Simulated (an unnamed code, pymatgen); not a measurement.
# Powder indexing, worked

The list is the powder pattern of one crystalline phase, taken with neutrons of λ = 1.494 Å (absorption by In left out). It contains W, In, Ag, Ga and S. Its calculated density is 8.53 g/cm³.

Simulated with pymatgen: kinematic powder neutron diffraction, constant wavelength, bound coherent scattering lengths of natural elements, Lorentz factor 1/(sin² θ cos θ), nuclear scattering alone; no thermal factor. Listed are all lines between 2° and 35°.

| 2θ (°) | d (Å) | I |
| --- | --- | --- |
| 12.681 | 6.7638 | 95.6 |
| 13.153 | 6.5224 | 32.3 |
| 22.335 | 3.8569 | 30.4 |
| 23.153 | 3.7224 | 41.3 |
| 25.522 | 3.3819 | 4.7 |
| 26.483 | 3.2612 | 3.9 |
| 27.614 | 3.1300 | 33.9 |
| 29.289 | 2.9547 | 1.3 |
| 29.316 | 2.9520 | 1.3 |
| 32.030 | 2.7076 | 100.0 |
| 32.055 | 2.7056 | 100.0 |
| 33.144 | 2.6190 | 3.7 |
| 34.167 | 2.5428 | 47.7 |
| 34.726 | 2.5031 | 98.4 |

Find the lattice, the cell and the symmetry.

The lines index on monoclinic axes, where 1/d² = h²a*² + k²b*² + l²c*² + 2hl a*c* cos β*. Least squares over the listed lines gives a*² = 0.018042, b*² = 0.005465, c*² = 0.114545 and 2a*c* cos β* = 0.035980 Å⁻².

| 2θ (°) | 1/d² obs | hkl | 1/d² calc |
| --- | --- | --- | --- |
| 12.681 | 0.02186 | 020 | 0.02186 |
| 13.153 | 0.02351 | 110 | 0.02351 |
| 22.335 | 0.06722 | 130 | 0.06722 |
| 23.153 | 0.07217 | 200 | 0.07217 |
| 25.522 | 0.08744 | 040 | 0.08743 |
| 26.483 | 0.09402 | 220 | 0.09403 |
| 27.614 | 0.10207 | 1 1 -1 | 0.10207 |
| 29.289 | 0.11455 | 001 | 0.11455 |
| 29.316 | 0.11475 | 2 0 -1 | 0.11475 |
| 32.030 | 0.13640 | 021 | 0.13640 |
| 32.055 | 0.13661 | 2 2 -1 | 0.13661 |
| 33.144 | 0.14579 | 1 3 -1 | 0.14579 |
| 34.167 | 0.15465 | 150 | 0.15465 |
| 34.726 | 0.15960 | 240 | 0.15960 |

Cell: a = 8.1067 Å, b = 13.5277 Å, c = 3.2173 Å, β = 113.31°; volume 324.0 Å³. Other choices of a and c in the same plane describe the same lattice.

All indices obey h+k=2n, so the lattice is C-centred (C). The space group sets no further condition on zones or rows. Absences alone leave C2, Cm and C2/m; intensities must choose among them.

The cell's mass is ρV/1.6605 = 1664 u, which 2 × InGaAg2W2S2 (832.09 u each) matches.

The structure behind the pattern is InGaAg2W2S2 in C2 (no. 5):

```
site  atom       x       y       z
  4c     W  0.1697  0.8579  0.6697
  2b    In     1/2  0.9289     1/2
  2b    Ag     1/2  0.5441     1/2
  2a    Ag     1/2  0.7447       0
  2a    Ga       0  0.7328       0
  4c     S  0.2093  0.6713  0.7089
```

A made-up structure: cell and coordinates come from a PBE relaxation of a made-up starting structure.

What the underlying runs cost (InGaAg2W2S2), all on 4 threads of Arm Neoverse N1, shared host:

| program | run | level | atoms | k-mesh | cutoff | wall time |
| --- | --- | --- | --- | --- | --- | --- |
| pymatgen | neutron powder pattern | – | – | – | – | 1.8 s |
| unnamed code | cell relaxation | PBE | 8 | 5×5×7 | 420 eV | 18 min |

[Logs are printed without paths, hosts, clocks, repeated set-up lines and the standing remarks that a program may print on its own settings, such as how far it seeks lower states.]

[A formula made up here can match a known compound.]
